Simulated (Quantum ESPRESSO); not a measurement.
## Band extrema and thermoelectric coefficients of InGa3As4 (ordered alloy, x = 0.75, cubic ordering, run in its primitive cell, cell built by hand)

How do electrons and holes move in InGa3As4 (ordered alloy, x = 0.75, cubic ordering, run in its primitive cell, cell built by hand)? Find the band edges, their curvature and the transport coefficients against doping.

Main program and level: Quantum ESPRESSO 7.5; DFT PBEsol, scalar-relativistic, plane waves, GBRV ultrasoft pseudopotentials.

The structure was built from a prototype and need not be the compound's stable phase.

### 1. The structure

Symmetry: P-43m, No. 215, cubic system. Conventional cell: a = 5.754 Å, b = 5.754 Å, c = 5.754 Å, α = 90.00°, β = 90.00°, γ = 90.00°. Nearest to Ga lie 4 As at 2.49 Å. Nearest to In lie 4 As at 2.49 Å. As has 3 Ga at 2.49 Å and 1 In at 2.49 Å nearest. Farther neighbours are not listed.

### 2. A first look on a coarse mesh

A cheap first run: it tells metal from semiconductor and sets the mesh and the occupations of what follows.

Contents of probe.in:

```
&CONTROL
  calculation = 'scf'
  prefix      = 'x'
  outdir      = './tmp'
  pseudo_dir  = './pseudo'
  tprnfor     = .true.
  tstress     = .true.
  verbosity   = 'high'
/
&SYSTEM
  ibrav       = 0
  nat         = 8
  ntyp        = 3
  ecutwfc     = 45.0
  ecutrho     = 270.0
  occupations = 'smearing'
  smearing    = 'gaussian'
  degauss     = 0.01
/
&ELECTRONS
  conv_thr         = 1.0d-07
  mixing_beta      = 0.7
  electron_maxstep = 100
/
ATOMIC_SPECIES
 Ga     69.7230  Ga.upf
 In    114.8180  In.upf
 As     74.9216  As.upf
CELL_PARAMETERS angstrom
     5.754250000    0.000000000    0.000000000
     0.000000000    5.754250000    0.000000000
     0.000000000    0.000000000    5.754250000
ATOMIC_POSITIONS crystal
 Ga     0.000000000   0.000000000   0.500000000
 Ga     0.000000000   0.500000000   0.000000000
 Ga     0.500000000   0.000000000   0.000000000
 In     0.500000000   0.500000000   0.500000000
 As     0.250000000   0.250000000   0.750000000
 As     0.250000000   0.750000000   0.250000000
 As     0.750000000   0.250000000   0.250000000
 As     0.750000000   0.750000000   0.750000000
K_POINTS automatic
 4 4 4 0 0 0
```

Started as:

```console
> OMP_NUM_THREADS=1 mpirun -n 8 pw.x -nk 8 -in probe.in > probe.out
```

What it wrote:

```text
Program PWSCF v.7.5

     This program is part of the open-source Quantum ESPRESSO suite
     for quantum simulation of materials; please cite
         "P. Giannozzi et al., J. Phys.:Condens. Matter 21 395502 (2009);
         "P. Giannozzi et al., J. Phys.:Condens. Matter 29 465901 (2017);
         "P. Giannozzi et al., J. Chem. Phys. 152 154105 (2020);
     in publications or presentations arising from this work. More details at

     Message from routine setup:
     using ibrav=0 with symmetry is DISCOURAGED, use correct ibrav instead

     G-vector sticks info
     --------------------
     sticks:   dense  smooth     PW     G-vecs:    dense   smooth      PW
     Sum        2545    1693    489                96177    52515    8217

     Using Slab Decomposition

     bravais-lattice index     =            0
     lattice parameter (alat)  =      10.8740  a.u.
     unit-cell volume          =    1285.7685 (a.u.)^3
     number of atoms/cell      =            8
     number of atomic types    =            3
     number of electrons       =        90.00
     number of Kohn-Sham states=           54
     kinetic-energy cutoff     =      45.0000  Ry
     charge density cutoff     =     270.0000  Ry
     scf convergence threshold =      1.0E-07
     mixing beta               =       0.7000
     number of iterations used =            8  plain     mixing
     Exchange-correlation= SLA  PW   PSX  PSC
                           (   1   4  10   8   0   0   0)

     celldm(1)=  10.873957  celldm(2)=   0.000000  celldm(3)=   0.000000
     celldm(4)=   0.000000  celldm(5)=   0.000000  celldm(6)=   0.000000

     crystal axes: (cart. coord. in units of alat)
               a(1) = (   1.000000   0.000000   0.000000 )
               a(2) = (   0.000000   1.000000   0.000000 )
               a(3) = (   0.000000   0.000000   1.000000 )

     reciprocal axes: (cart. coord. in units 2 pi/alat)
               b(1) = (  1.000000  0.000000  0.000000 )
               b(2) = (  0.000000  1.000000  0.000000 )
               b(3) = (  0.000000  0.000000  1.000000 )

     PseudoPot. # 1 for Ga read from file:
     ./pseudo/Ga.upf
     Pseudo is Ultrasoft + core correction, Zval = 19.0
     Using radial grid of  871 points,  6 beta functions with:
                l(1) =   0
                l(2) =   0
                l(3) =   1
                l(4) =   1
                l(5) =   2
                l(6) =   2
     Q(r) pseudized with  8 coefficients,  rinner =    1.250   1.250   1.250
                                                       1.250   1.250

     PseudoPot. # 2 for In read from file:
     ./pseudo/In.upf
     Pseudo is Ultrasoft + core correction, Zval = 13.0
     Using radial grid of  889 points,  6 beta functions with:
                l(1) =   0
                l(2) =   0
                l(3) =   1
                l(4) =   1
                l(5) =   2
                l(6) =   2
     Q(r) pseudized with  6 coefficients,  rinner =    1.400   1.400   1.400
                                                       1.400   1.400

     PseudoPot. # 3 for As read from file:
     ./pseudo/As.upf
     Pseudo is Ultrasoft + core correction, Zval =  5.0
     Using radial grid of  875 points,  6 beta functions with:
                l(1) =   0
                l(2) =   0
                l(3) =   1
                l(4) =   1
                l(5) =   2
                l(6) =   2
     Q(r) pseudized with  8 coefficients,  rinner =    1.300   1.300   1.300
                                                       1.300   1.300

     atomic species   valence    mass     pseudopotential
     Ga               19.00    69.72300     Ga( 1.00)
     In               13.00   114.81800     In( 1.00)
     As                5.00    74.92160     As( 1.00)

     24 Sym. Ops. (no inversion) found

                                    s                        frac. trans.

      isym =  1     identity

 cryst.   s( 1) = (     1          0          0      )
                  (     0          1          0      )
                  (     0          0          1      )

 cart.    s( 1) = (  1.0000000  0.0000000  0.0000000 )
                  (  0.0000000  1.0000000  0.0000000 )
                  (  0.0000000  0.0000000  1.0000000 )

      isym =  2     180 deg rotation - cart. axis [0,0,1]

 cryst.   s( 2) = (    -1          0          0      )
                  (     0         -1          0      )
                  (     0          0          1      )

 cart.    s( 2) = ( -1.0000000  0.0000000  0.0000000 )
                  (  0.0000000 -1.0000000  0.0000000 )
                  (  0.0000000  0.0000000  1.0000000 )

      isym =  3     180 deg rotation - cart. axis [0,1,0]

 cryst.   s( 3) = (    -1          0          0      )
                  (     0          1          0      )
                  (     0          0         -1      )

 cart.    s( 3) = ( -1.0000000  0.0000000  0.0000000 )
                  (  0.0000000  1.0000000  0.0000000 )
                  (  0.0000000  0.0000000 -1.0000000 )

      isym =  4     180 deg rotation - cart. axis [1,0,0]

 cryst.   s( 4) = (     1          0          0      )
                  (     0         -1          0      )
                  (     0          0         -1      )

 cart.    s( 4) = (  1.0000000  0.0000000  0.0000000 )
                  (  0.0000000 -1.0000000  0.0000000 )
                  (  0.0000000  0.0000000 -1.0000000 )

      isym =  5     120 deg rotation - cart. axis [-1,-1,-1]

 cryst.   s( 5) = (     0          0          1      )
[...]
cart.    s( 5) = (  0.0000000  1.0000000  0.0000000 )
[...]
isym =  6     120 deg rotation - cart. axis [-1,1,1]

 cryst.   s( 6) = (     0          0         -1      )
[...]
cart.    s( 6) = (  0.0000000 -1.0000000  0.0000000 )
[...]
isym =  7     120 deg rotation - cart. axis [1,1,-1]

 cryst.   s( 7) = (     0          0         -1      )
[...]
cart.    s( 7) = (  0.0000000  1.0000000  0.0000000 )
[...]
isym =  8     120 deg rotation - cart. axis [1,-1,1]

 cryst.   s( 8) = (     0          0          1      )
[...]
cart.    s( 8) = (  0.0000000 -1.0000000  0.0000000 )
[...]
isym =  9     120 deg rotation - cart. axis [1,1,1]

 cryst.   s( 9) = (     0          1          0      )
[...]
cart.    s( 9) = (  0.0000000  0.0000000  1.0000000 )
[...]
isym = 10     120 deg rotation - cart. axis [-1,1,-1]

[...]
0.0000   0.0000   0.0000   0.0000   0.0000   0.0000

          k = 0.0000 0.2500 0.2500 (  6568 PWs)   bands (ev):

[...]
9.6828   9.9789  10.1926  10.9568  11.1760  11.4936

     occupation numbers
[...]
0.0000   0.0000   0.0000   0.0000   0.0000   0.0000

          k = 0.0000 0.2500-0.5000 (  6558 PWs)   bands (ev):

[...]
10.1926  10.4234  10.5064  11.9524  12.0408  12.0982

     occupation numbers
[...]
0.0000   0.0000   0.0000   0.0000   0.0000   0.0000

          k = 0.0000-0.5000-0.5000 (  6536 PWs)   bands (ev):

[...]
9.9874  12.1802  12.1802  12.3334  12.3916  12.4496

     occupation numbers
[...]
0.0000   0.0000   0.0000   0.0000   0.0000   0.0000

          k = 0.2500 0.2500 0.2500 (  6571 PWs)   bands (ev):

[...]
9.3696  11.3516  11.3516  11.5527  11.5527  11.7268

     occupation numbers
[...]
0.0000   0.0000   0.0000   0.0000   0.0000   0.0000

          k = 0.2500 0.2500-0.5000 (  6546 PWs)   bands (ev):

[...]
10.1726  10.9513  10.9811  11.0477  11.2087  12.3733

     occupation numbers
[...]
0.0000   0.0000   0.0000   0.0000   0.0000   0.0000

          k = 0.2500-0.5000-0.5000 (  6536 PWs)   bands (ev):

[...]
9.4952  11.3541  11.3541  11.4685  11.5562  11.8580

     occupation numbers
[...]
0.0000   0.0000   0.0000   0.0000   0.0000   0.0000

          k =-0.5000-0.5000-0.5000 (  6704 PWs)   bands (ev):

[...]
-3.7844   0.4692   0.4692   0.4692   0.7176   5.8057   5.8057   5.8057
     5.8802   5.8802   5.9753   5.9753   5.9753   7.6867   7.6867   7.6867
     8.5007  11.4591  11.4591  11.4591  11.5434  11.5434

     occupation numbers
     1.0000   1.0000   1.0000   1.0000   1.0000   1.0000   1.0000   1.0000
     1.0000   1.0000   1.0000   1.0000   1.0000   1.0000   1.0000   1.0000
     1.0000   1.0000   1.0000   1.0000   1.0000   1.0000   1.0000   1.0000
     1.0000   1.0000   1.0000   1.0000   1.0000   1.0000   1.0000   1.0000
     1.0000   1.0000   1.0000   1.0000   1.0000   1.0000   1.0000   1.0000
     1.0000   1.0000   1.0000   1.0000   1.0000   0.0000   0.0000   0.0000
     0.0000   0.0000   0.0000   0.0000   0.0000   0.0000

     the Fermi energy is     7.1177 ev

!    total energy              =   -1538.23232030 Ry
     estimated scf accuracy    <       0.00000004 Ry
     smearing contrib. (-TS)   =      -0.00021366 Ry
     internal energy E=F+TS    =   -1538.23210664 Ry

     The total energy is F=E-TS. E is the sum of the following terms:
     one-electron contribution =   -1301.52549005 Ry
     hartree contribution      =     685.82406465 Ry
     xc contribution           =    -306.63927635 Ry
     ewald contribution        =    -615.89140489 Ry

     convergence has been achieved in  13 iterations

     Forces acting on atoms (cartesian axes, Ry/au):

     atom    1 type  1   force =     0.00000000    0.00000000    0.00000000
     atom    2 type  1   force =     0.00000000    0.00000000    0.00000000
     atom    3 type  1   force =     0.00000000    0.00000000    0.00000000
     atom    4 type  2   force =     0.00000000    0.00000000    0.00000000
     atom    5 type  3   force =    -0.03089745   -0.03089745    0.03089745
     atom    6 type  3   force =    -0.03089745    0.03089745   -0.03089745
     atom    7 type  3   force =     0.03089745   -0.03089745   -0.03089745
     atom    8 type  3   force =     0.03089745    0.03089745    0.03089745
     The non-local contrib.  to forces
     atom    1 type  1   force =     0.00000000    0.00000000    0.00000000
     atom    2 type  1   force =     0.00000000    0.00000000    0.00000000
     atom    3 type  1   force =     0.00000000    0.00000000    0.00000000
     atom    4 type  2   force =     0.00000000    0.00000000    0.00000000
     atom    5 type  3   force =     0.04351279    0.04351279   -0.04351279
     atom    6 type  3   force =     0.04351279   -0.04351279    0.04351279
     atom    7 type  3   force =    -0.04351279    0.04351279    0.04351279
     atom    8 type  3   force =    -0.04351279   -0.04351279   -0.04351279
     The ionic contribution  to forces
[...]
The local contribution  to forces
[...]
The core correction contribution to forces
[...]
The Hubbard contrib.    to forces
[...]
The SCF correction term to forces
     atom    1 type  1   force =    -0.00000000   -0.00000000   -0.00000000
     atom    2 type  1   force =    -0.00000000    0.00000000    0.00000000
     atom    3 type  1   force =     0.00000000    0.00000000   -0.00000000
     atom    4 type  2   force =     0.00000000   -0.00000000    0.00000000
     atom    5 type  3   force =     0.00002765    0.00002765   -0.00002765
     atom    6 type  3   force =     0.00002765   -0.00002765    0.00002765
     atom    7 type  3   force =    -0.00002765    0.00002765    0.00002765
     atom    8 type  3   force =    -0.00002765   -0.00002765   -0.00002765

     Total force =     0.107032     Total SCF correction =     0.000096

     Computing stress (Cartesian axis) and pressure

          total   stress  (Ry/bohr**3)                   (kbar)     P=       11.24
   0.00007640   0.00000000   0.00000000           11.24        0.00        0.00
   0.00000000   0.00007640   0.00000000            0.00       11.24        0.00
   0.00000000   0.00000000   0.00007640            0.00        0.00       11.24

     kinetic stress (kbar)   9358.37      0.00      0.00
                                0.00   9358.37      0.00
                                0.00      0.00   9358.37

     local   stress (kbar)  -5684.05     -0.00     -0.00
                               -0.00  -5684.05     -0.00
                               -0.00     -0.00  -5684.05

     nonloc. stress (kbar)   -133.55      0.00      0.00
                                0.00   -133.55      0.00
                                0.00      0.00   -133.55

     hartree stress (kbar)  26155.10     -0.00     -0.00
                               -0.00  26155.10      0.00
                               -0.00      0.00  26155.10

     exc-cor stress (kbar)  11586.53      0.00      0.00
                                0.00  11586.53     -0.00
                                0.00     -0.00  11586.53

     corecor stress (kbar) -17783.06     -0.00     -0.00
                               -0.00 -17783.06      0.00
                               -0.00      0.00 -17783.06

     ewald   stress (kbar) -23488.09     -0.00     -0.00
                               -0.00 -23488.09     -0.00
                               -0.00     -0.00 -23488.09

     hubbard stress (kbar)      0.00      0.00      0.00
                                0.00      0.00      0.00
                                0.00      0.00      0.00

     DFT-D   stress (kbar)      0.00      0.00      0.00
[...]
XDM     stress (kbar)      0.00      0.00      0.00
[...]
dft-nl  stress (kbar)      0.00      0.00      0.00
                                0.00      0.00      0.00
                                0.00      0.00      0.00

     TS-vdW  stress (kbar)      0.00      0.00      0.00
                                0.00      0.00      0.00
                                0.00      0.00      0.00

     MDB     stress (kbar)      0.00      0.00      0.00
                                0.00      0.00      0.00
                                0.00      0.00      0.00

     3D-RISM stress (kbar)      0.00      0.00      0.00
                                0.00      0.00      0.00
                                0.00      0.00      0.00

     Writing all to output data dir ./tmp/x.save/ :
     XML data file, charge density, pseudopotentials, collected wavefunctions

   JOB DONE.
```

The job ended after 28 s (8 MPI ranks of Arm Neoverse V1, shared host; peak memory 0.17 GiB).

Numbers from this step:

```yaml
free_energy: -20928.7169 eV
energy_per_atom: -2616.0894 eV
volume_per_atom: 23.82 Å³
pressure: 1.124 GPa
gap_on_the_ground_state_mesh: 0.1498 eV
```

Force by atom:

```tsv
atom	x (eV/Å)	y (eV/Å)	z (eV/Å)	size
Ga1	0.00	0.00	0.00	0.00
Ga2	0.00	0.00	0.00	0.00
Ga3	0.00	0.00	0.00	0.00
In4	0.00	0.00	0.00	0.00
As5	-0.79	-0.79	0.79	1.38
As6	-0.79	0.79	-0.79	1.38
As7	0.79	-0.79	-0.79	1.38
As8	0.79	0.79	0.79	1.38
```

The cell starts compressed (1.1 GPa), and the mesh shows a gap of 0.15 eV.

(Continued in part 2 of 6.)

[Launcher and loader lines and one remark on files are left out of these logs.]

[Logs are printed without paths, hosts, clocks, repeated set-up lines and the standing remarks that a program may print on its own settings, such as how far it seeks lower states.]

[Hosts, paths, dates, database ids (printed as entryN), source tags and the programs' standing remarks are cut or masked in the printed files.]
